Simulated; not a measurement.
# SiPb (model cell, started as rocksalt type): phonon inputs changed

Wanted: the effect of changed and faulty phonon settings on SiPb (model cell, started as rocksalt type).

Main program and level: unnamed code; DFT LDA, scalar-relativistic, plane waves, PAW.

The structure was built from a prototype and need not be the compound's stable phase.

### Step 1. Starting point

The structure is cubic, space group Fm-3m (No. 225). The conventional cell has a = 5.718 Å, b = 5.718 Å, c = 5.718 Å, α = 90.00°, β = 90.00°, γ = 90.00°. Pb has 6 Si at 2.86 Å nearest. Si has 6 Pb at 2.86 Å nearest. Farther neighbours are not listed.

As a file:

```cif
data_structure
_symmetry_space_group_name_H-M 'P 1'
_symmetry_Int_Tables_number 1
_cell_length_a 4.0433
_cell_length_b 4.0433
_cell_length_c 4.0433
_cell_angle_alpha 60.000
_cell_angle_beta 60.000
_cell_angle_gamma 60.000
_cell_volume 46.74
loop_
_atom_site_label
_atom_site_type_symbol
_atom_site_fract_x
_atom_site_fract_y
_atom_site_fract_z
_atom_site_occupancy
Pb1 Pb 0.00000 0.00000 0.00000 1
Si2 Si 0.50000 0.50000 0.50000 1
```

### Step 2. Zone-centre response

The cell comes from relaxations at this level that are not shown. The zone centre comes first: it holds the modes that light can see, as far as symmetry allows. No field response is asked, since the mesh shows no gap.

Contents of input.yaml:

```yaml
crystal:
  lattice:
    - [0.0, 2.8590582707, 2.8590582707]
    - [2.8590582707, 0.0, 2.8590582707]
    - [2.8590582707, 2.8590582707, 0.0]
  atoms:
    - { symbol: Pb, position: [0.0, 0.0, 0.0] }
    - { symbol: Si, position: [0.5, 0.5, 0.5] }
kpoints:
  mp_grid: { grid: [12, 12, 12] }
hamiltonian:
  xc: lda
scf:
  occupations: { method: methfessel_paxton, width: 0.15 }
output:
  eigenvalues: true
phonons:
  method: dfpt
```

Started as:

```sh
dft run input.yaml --threads 4 --pin off --max-ram 7168MiB --backend cpu --events-out ev --progress --plain --runs-dir out
```

Numbers of over 12 decimals in the logs are rounded to 6 here.

What it wrote:

```text
Engine: dft, aarch64-unknown-linux-gnu
Pseudopotentials: kind: paw
Pseudopotential: Pb, paw, valence charge 14, recommended cutoff 420 eV (normal), Pb.paw
Pseudopotential: Si, paw, valence charge 4, recommended cutoff 420 eV (normal), Si.paw
Functional definition: SPW92
  exchange = slater_x
  correlation = pw_c
Crystal: 2 atoms, lattice volume = 46.741 Å³
Basis set: ecut = 420 eV, 941 PW (Γ), exchange–correlation on 60×60×60 points (8 copies of the dense FFT grid, shifted against one another)
Bands: 13, of which v1, the nominal top of the filled ones, is band 9 counted from 1 (8 counted from 0)
Symmetry: 48 space group operations
k-points: 163 of 1728 (irreducible under 8 space group operations, time reversal used)
Non-local potential: Pb, projectors of the file, l = 0: 2, l = 1: 2, l = 2: 2, l = 3: 2
Non-local potential: Si, projectors of the file, l = 0: 2, l = 1: 2, l = 2: 2
PAW form: soft (Blöchl's): semilocal exchange-correlation on the pseudo side does not see the compensation charge
PAW frozen core: Pb, regenerated for the run's functional, and the local potential with it (the file was generated under x = pbe(κ = 0.804, μ = 0.219515), c = pbe(β = 0.066725))
PAW frozen core: Si, regenerated for the run's functional, and the local potential with it (the file was generated under x = pbe(κ = 0.804, μ = 0.219515), c = pbe(β = 0.066725))
PAW one-centre angular grid: Pb, 590 points (default); XC on 64 Gauss nodes
PAW one-centre angular grid: Si, 110 points (default); XC on 64 Gauss nodes
Initial density: superposition of atomic densities (neutral atoms: chi_scale 0, normalization atom), corrected by the library's trained network
Initial wavefunctions: pseudopotential atomic-orbital guess
Functional: x = slater, c = lda
SCF iter   1: F=—  HF=-12210.036156 eV  |F-HF|=—  |Δ(HF+E_count)|=         —  Δρ=4.69e-3  dr2=5.29e-3  ethr=1.77e-3  ⟨swp⟩=5.8  Hψ=13391  notcnv=0
preconditioner: auto → Kerker (q_TF=auto, 2.327 Å⁻¹)  [metal: Δε(μ)=0.115 eV  Ē_g=15.467 eV  σ=0.150 eV  W_gap=0.49  n_scr=14 (ndim 8)  ℏωp=23.0 eV  f_vac=0.000  D(μ)=1.04/eV (n_scr^D=8)]
SCF iter   2: F=—  HF=-12210.034396 eV  |F-HF|=—  |Δ(HF+E_count)|=   1.76e-3  S|Δr|=    0.00e0  Δρ=2.85e-3  dr2=2.04e-3  ethr=2.94e-5  ⟨swp⟩=1.6  Hψ=3656  notcnv=0
SCF iter   3: F=—  HF=-12210.033923 eV  |F-HF|=—  |Δ(HF+E_count)|=   4.73e-4  S|Δr|=    0.00e0  Δρ=7.01e-4  dr2=1.71e-4  ethr=1.13e-5  ⟨swp⟩=2.0  Hψ=2929  notcnv=0
SCF iter   4: F=—  HF=-12210.033882 eV  |F-HF|=—  |Δ(HF+E_count)|=   4.04e-5  S|Δr|=    0.00e0  Δρ=1.90e-4  dr2=1.51e-5  ethr=9.51e-7  ⟨swp⟩=2.0  Hψ=3192  notcnv=0
SCF iter   5: F=—  HF=-12210.033880 eV  |F-HF|=—  |Δ(HF+E_count)|=   2.37e-6  S|Δr|=    0.00e0  Δρ=3.62e-5  dr2=5.96e-7  ethr=8.41e-8  ⟨swp⟩=2.2  Hψ=3599  notcnv=0
SCF iter   6: F=—  HF=-12210.033880 eV  |F-HF|=—  |Δ(HF+E_count)|=   4.79e-7  S|Δr|=    0.00e0  Δρ=6.21e-6  dr2=1.45e-8  ethr=3.31e-9  ⟨swp⟩=2.6  Hψ=3505  notcnv=0
SCF iter   7: F=—  HF=-12210.033880 eV  |F-HF|=—  |Δ(HF+E_count)|=   5.42e-9  S|Δr|=    0.00e0  Δρ=1.26e-6  dr2=9.91e-10  ethr=8.04e-11  ⟨swp⟩=2.7  Hψ=3525  notcnv=0
SCF iter   8: F=—  HF=-12210.033880 eV  |F-HF|=—  |Δ(HF+E_count)|=  2.64e-10  S|Δr|=    0.00e0  Δρ=7.29e-7  dr2=2.45e-10  ethr=5.50e-12  ⟨swp⟩=2.0  Hψ=3570  notcnv=0
SCF iter   9: F=—  HF=-12210.033880 eV  |F-HF|=—  |Δ(HF+E_count)|=  1.00e-10  S|Δr|=    0.00e0  Δρ=2.26e-7  dr2=2.24e-11  ethr=1.36e-12  ⟨swp⟩=2.5  Hψ=3534  notcnv=0
SCF iter  10: F=-12210.033880 eV  HF=-12210.033880 eV  |F-HF|=3.64e-12  |Δ(HF+E_count)|=  5.46e-12  S|Δr|=    0.00e0  Δρ=9.60e-9  dr2=2.98e-14  ethr=1.00e-12  ⟨swp⟩=6.4  Hψ=10005  notcnv=0
SCF 1 converged in 10 iterations: F = -12210.033880 eV  dr2 = 2.98e-14
  greatest PAW one-centre occupation: 0.978 electrons in one spin orbital (limit 2), on the Pb atom at site 0 (counted from 0), in its partial waves of l = 2
DFPT response loops at Γ: preconditioner auto → Kerker (q_TF=auto, 2.327 Å⁻¹) (partly filled bands, converged f_vac=0.000); β = 1.00, the filter's whole step (`scf.mixing.beta` (0.50) is not read by the response loops under this deck's `scf.mixing.preconditioner`; to damp them name `kerker` or `kerker_dos`, under which they read `scf.mixing.beta`, and type it under 1.00, their step now; both keys bind the ground state too); Broyden in place of MSR1
SCF converged after 10 iterations
Stability not checked: this state was not tested for a lower state beside it, because cold or Methfessel-Paxton smearing, or corrected tetrahedra, fill the levels in a way that the test cannot read (fill_not_monotonic; see scf.lower_state_search)
Free energy (F): -12210.033880 eV
Harris-Foulkes:  -12210.033880 eV  (|F-HF|=3.64e-12)
Internal energy: -12210.034442 eV  (E = F + TS)
E sigma→0 (E₀):  -12210.034021 eV
Entropy (-TS):   0.000562 eV (0.281 meV/atom)
Fermi energy:    9.685906 eV
--- Per-component energies (eV) ---
  E_band       = -32.635568
  E_kinetic    = 330.826526
  E_local      = -1139.421469  (includes V_loc(G=0)·N_el)
  E_nonlocal   = 381.222786
  E_hartree    = 459.168926
  E_xc         = -273.629015
  E_vxc        = -180.334706  (∫ρ·V_xc dr)
  E_paw        = -10590.674826  (= ΣΔE_a)
  E_vpaw       = -343.266598  (= ΣTr[D̂ρ^β])
  E_aug_tail   = 0.000046  (compensation charges beyond the density's cutoff)
  E_ewald      = -1377.534033
  E_core_change = 0.006617  (= ΣΔE_core)
  E_smearing   = 0.000562  (= −TS)
  E_closure    = -0.000000  (closes the sum)
  Σ components = -12210.033880   (vs F -12210.033880, Δ=0.00e0)
--- Band table (eV; the first three rows and the last of 163) ---
  k-point 0: bands = [... 5 lower, -2.5826, 8.7926, 9.7892, 9.7892, 9.7892, 15.9288, 15.9288, 15.9288]
  k-point 1: bands = [... 5 lower, -2.4871, 7.8232, 9.8045, 9.8045, 10.5269, 15.1867, 15.3752, 15.3752]
  k-point 2: bands = [... 5 lower, -2.2007, 6.3847, 9.8599, 9.8599, 11.2558, 14.3336, 14.3336, 14.3484]
  k-point 162: bands = [... 5 lower, 1.3816, 2.8979, 5.5856, 5.5856, 11.7944, 12.7342, 15.9253, 15.9253]
--- Phonons (Γ-DFPT): 2 representative perturbations + reference, on 163 of 1728 k-points (Σ response iterations 7) ---
  k mesh reduced under 8 symmetry operations, with k and −k counted as one. Each operation leaves every solved perturbation unchanged. A smaller set is not used because it would not reduce the number of displacements times k-points to solve
  ASR residual: 6.566e-6 → 0.000e0 eV/Å²; symmetrization residual: 7.157e-8 eV/Å²
  ASR residual per site (eV/Å²): 1.96e-6 6.57e-6
  Γ frequencies (cm⁻¹): 0.00 0.00 0.00 194.80 194.80 194.80
  non-analytic LO–TO correction: not included (Born effective charges unavailable; polar crystals: no LO–TO splitting at Γ)
```

It took 16 s on 4 threads of Arm Neoverse N1, shared host; peak memory 0.59 GiB.

This step gave:

| Property | Result |
| --- | --- |
| volume per atom | 23.37 Å³ |
| gap on the k-mesh | 0 eV |
| sum-rule residual before enforcement | 6.57e-6 eV/Å² |
| point group | m-3m |
| highest optical mode at the zone centre (no LO-TO term) | 194.8 cm⁻¹ |
| lowest optical zone-centre mode | 194.8 cm⁻¹ |

Patterns of degenerate modes are one choice out of their space. Modes at Γ, with each element's share of the kinetic energy:

```
mode  frequency (cm⁻¹)  symmetry  Pb %  Si %
   1               0.0  acoustic    88    12
   2               0.0  acoustic    88    12
   3               0.0  acoustic    88    12
   4             194.8       T1u    12    88
   5             194.8       T1u    12    88
   6             194.8       T1u    12    88
```

Displacements in mode 5 (194.8 cm⁻¹), the largest set to 1:
```
Pb1  0.00 -0.14  0.04
Si2  0.00  1.00 -0.33
```

Before it was imposed, the acoustic sum rule was missed by 6.6e-6 eV/Å². Small misses are needed for a sound result but don't prove that mesh and cutoff are converged. The lowest optical mode is real, 195 cm⁻¹.

### Step 3. Response at finite wavevector

Stability and thermal properties need the whole zone. Linear response on a 4×4×4 q mesh gives force constants as far as a supercell of that size would.

input.yaml, as its differences from that of step 2:

```diff
@@ -18 +18,8 @@
   method: dfpt
+  qmesh: [4, 4, 4]
+  temperatures: { t_max: 1000, t_step: 50 }
+  qpath:
+    path:
+      - [[0.0, 0.0, 0.0], [0.5, 0.0, 0.5], [0.625, 0.25, 0.625]]
+      - [[0.375, 0.375, 0.75], [0.0, 0.0, 0.0], [0.5, 0.5, 0.5], [0.5, 0.25, 0.75], [0.5, 0.0, 0.5]]
+    npoints: 10
```

What it wrote:

```text
[...]
Crystal: 2 atoms, lattice volume = 46.741 Å³
Basis set: ecut = 420 eV, 941 PW (Γ), exchange–correlation on 60×60×60 points (8 copies of the dense FFT grid, shifted against one another)
Bands: 13, of which v1, the nominal top of the filled ones, is band 9 counted from 1 (8 counted from 0)
Symmetry: 48 space group operations
k-points: 72 of 1728
[...]
SCF iter   1: F=—  HF=-12210.036122 eV  |F-HF|=—  |Δ(HF+E_count)|=         —  Δρ=4.71e-3  dr2=5.34e-3  ethr=1.77e-3  ⟨swp⟩=5.8  Hψ=5890  notcnv=0
[...]
SCF iter  10: F=-12210.033880 eV  HF=-12210.033880 eV  |F-HF|=0.00e0  |Δ(HF+E_count)|=  1.27e-11  S|Δr|=    0.00e0  Δρ=8.99e-9  dr2=3.09e-14  ethr=1.00e-12  ⟨swp⟩=6.6  Hψ=4470  notcnv=0
SCF 1 converged in 10 iterations: F = -12210.033880 eV  dr2 = 3.09e-14
[...]
iter 1 solved again at ethr=4.39e-7 eV; its pass at ethr=3.10e-3 eV (dr2=7.90e-5 eV) is discarded
SCF iter   1: F=—  HF=-12210.033877 eV  |F-HF|=—  |Δ(HF+E_count)|=         —  Δρ=1.19e-6  dr2=4.32e-10  ethr=4.39e-7  ⟨swp⟩=3.3  Hψ=8458  notcnv=0
eigensolver tolerance schedule: the retry pair's looser diagonalisation over-reported the residual by 182924.74 of it (diagonalisation noise at an unbounded share of the residual, at the tolerance the schedule requests for it); recorded, not acted on — ethr = c·dr2/N_el stays at c = 1.0e-1
[...]
SCF iter   2: F=—  HF=-12210.033880 eV  |F-HF|=—  |Δ(HF+E_count)|=   2.95e-6  S|Δr|=    0.00e0  Δρ=6.47e-7  dr2=1.10e-10  ethr=2.40e-12  ⟨swp⟩=3.8  Hψ=2315  notcnv=0
[...]
SCF iter   5: F=-12210.033880 eV  HF=-12210.033880 eV  |F-HF|=1.09e-11  |Δ(HF+E_count)|=  1.82e-12  S|Δr|=    0.00e0  Δρ=1.81e-7  dr2=9.88e-12  ethr=1.00e-12  ⟨swp⟩=2.6  Hψ=2590  notcnv=0
SCF 2 converged in 5 iterations: F = -12210.033880 eV  dr2 = 9.88e-12
phonons: the bands overlap, so this run is a metal and interpolates without the dipole-dipole term. If the crystal is really an insulator or semiconductor, its LO-TO splitting is missing
NSCF: frozen V_eff on 72 k-points
[...]
DFPT response loops at q = (0, 0, 0) (fractional): preconditioner auto → Kerker (q_TF=auto, 2.327 Å⁻¹) (partly filled bands, converged f_vac=0.000); β = 1.00, the filter's whole step (`scf.mixing.beta` (0.50) is not read by the response loops under this deck's `scf.mixing.preconditioner`; to damp them name `kerker` or `kerker_dos`, under which they read `scf.mixing.beta`, and type it under 1.00, their step now; both keys bind the ground state too); Broyden in place of MSR1
[...]
SCF converged after 10 iterations
[...]
Free energy (F): -12210.033880 eV
[...]
Internal energy: -12210.034442 eV  (E = F + TS)
E sigma→0 (E₀):  -12210.034021 eV
Entropy (-TS):   0.000562 eV (0.281 meV/atom)
Fermi energy:    9.685906 eV
[...]
--- Band table (eV; the first three rows and the last of 72) ---
  k-point 0: bands = [... 5 lower, -2.5826, 8.7926, 9.7892, 9.7892, 9.7892, 15.9288, 15.9288, 15.9288]
  k-point 1: bands = [... 5 lower, -2.4871, 7.8232, 9.8045, 9.8045, 10.5269, 15.1867, 15.3752, 15.3752]
  k-point 2: bands = [... 5 lower, -2.2007, 6.3847, 9.8599, 9.8599, 11.2558, 14.3336, 14.3336, 14.3484]
  k-point 71: bands = [... 5 lower, 1.3816, 2.8979, 5.5856, 5.5856, 11.7944, 12.7342, 15.9253, 15.9253]
--- Phonons (Γ-DFPT): 2 representative perturbations + reference (Σ response iterations 7) ---
  ASR residual: 5.174e-6 → 0.000e0 eV/Å²; symmetrization residual: 1.076e-8 eV/Å²
  ASR residual per site (eV/Å²): 3.05e-6 5.17e-6
  Γ frequencies (cm⁻¹): 0.00 0.00 0.00 194.80 194.80 194.80
--- Phonons (arbitrary-q DFPT): 8 irreducible q on the 4×4×4 mesh ---
  q = [0.0000, 0.0000, 0.0000] (star 1, of the zone-centre solve; hermiticity 6.24e-9, symmetrization 1.41e-12): -0.00 -0.00 0.00 194.80 194.80 194.80
  q = [0.0000, 0.0000, 0.2500] (star 8, 2 solved perturbations on 936 of 1728 k-point pairs; hermiticity 1.59e-6, symmetrization 5.98e-13): 49.64 49.64 64.23 153.22 154.13 154.13
[...]
q = [0.0000, 0.2500, 0.2500] (star 6, 4 solved perturbations in 1608 linear systems a pass and spin channel, the states on 510 of 1728 k-point pairs; hermiticity 1.88e-6, symmetrization 5.03e-13): 17.34 17.34 76.72 181.92 196.11 196.11
[...]
sum rule: each row above includes the acoustic sum rule's correction from the zone centre's row sums; it moved no ω² by more than (0.22 cm⁻¹)²
  mesh force constants: q→R imaginary residual 7.14e-18; ASR residual 5.174e-6 → 0.000e0 eV/Å²; symmetrization residual 3.553e-15 eV/Å²
  interpolated dispersion: 62 rows × 6 modes
  density of states and harmonic sums: on the 20×20×20 q-mesh, interpolated from the force constants of a 4×4×4 supercell (no non-analytic term)
  largest difference from the sums on the solved wave vectors: F 1.12e-2 eV, S 1.50e-5 and C_V 3.75e-6 eV/K
  zero-point energy: 0.044854 eV/cell   skipped modes (ω ≤ 0): 6, of them read as no rigid motion or as one in doubt: 3 (3.000e-3 modes/cell left out, lowest -3.07 cm⁻¹)   left out of the sums: 5.63e-4 of the cell's modes: C_V's classical limit lies that fraction below 3 k_B per atom; for a crystal, a wire or a layer, F and S can be off by more, and a phonons.interpolated_qmesh denser along its periods is the remedy for the sampling
```

The job ended after 8.6 min (4 threads; peak memory 2.4 GiB; 26 min of CPU time).

This step gave:

- sum-rule residual before enforcement: 5.17e-6 eV/Å²
- lowest frequency on the path: -2.737 cm⁻¹
- highest frequency on the path or at a solved wavevector: 218.8 cm⁻¹
- lowest mode on the q mesh (acoustic modes at Γ apart): 10.2 cm⁻¹

Frequencies (cm⁻¹) solved at each irreducible wavevector; negative means imaginary. Frequencies by wavevector, by row:

```
q in reciprocal lattice units  star  mode 1  mode 2  mode 3  mode 4  mode 5  mode 6
                        0 0 0     1       0       0       0   194.8   194.8   194.8
                     0 0 0.25     8    49.6    49.6    64.2   153.2   154.1   154.1
                     0 0 -0.5     4      72      72    89.5   163.2   163.2   212.2
                  0 0.25 0.25     6    17.3    17.3    76.7   181.9   196.1   196.1
                  0 0.25 -0.5    24    51.5    61.3    65.5   177.1   193.2   208.4
                 0 0.25 -0.25    12    33.8    67.3    81.5   153.5   192.4   197.2
                  0 -0.5 -0.5     3    10.2    10.2    41.4   205.2   205.2   216.9
              0.25 -0.5 -0.25     6    36.8    36.8    77.2   185.7   207.3   207.3
```

Symmetry leaves 8 wavevectors to solve. The lowest mode among them, the acoustic zeros apart, lies at q = (0, -0.5, -0.5) and is real, 10.2 cm⁻¹.

(Part 1 of 2 ends here.)

[Logs are printed without paths, hosts, clocks, repeated set-up lines and the standing remarks that a program may print on its own settings, such as how far it seeks lower states.]

[Hosts, paths, dates, database ids (printed as entryN), source tags and the programs' standing remarks are cut or masked in the printed files.]
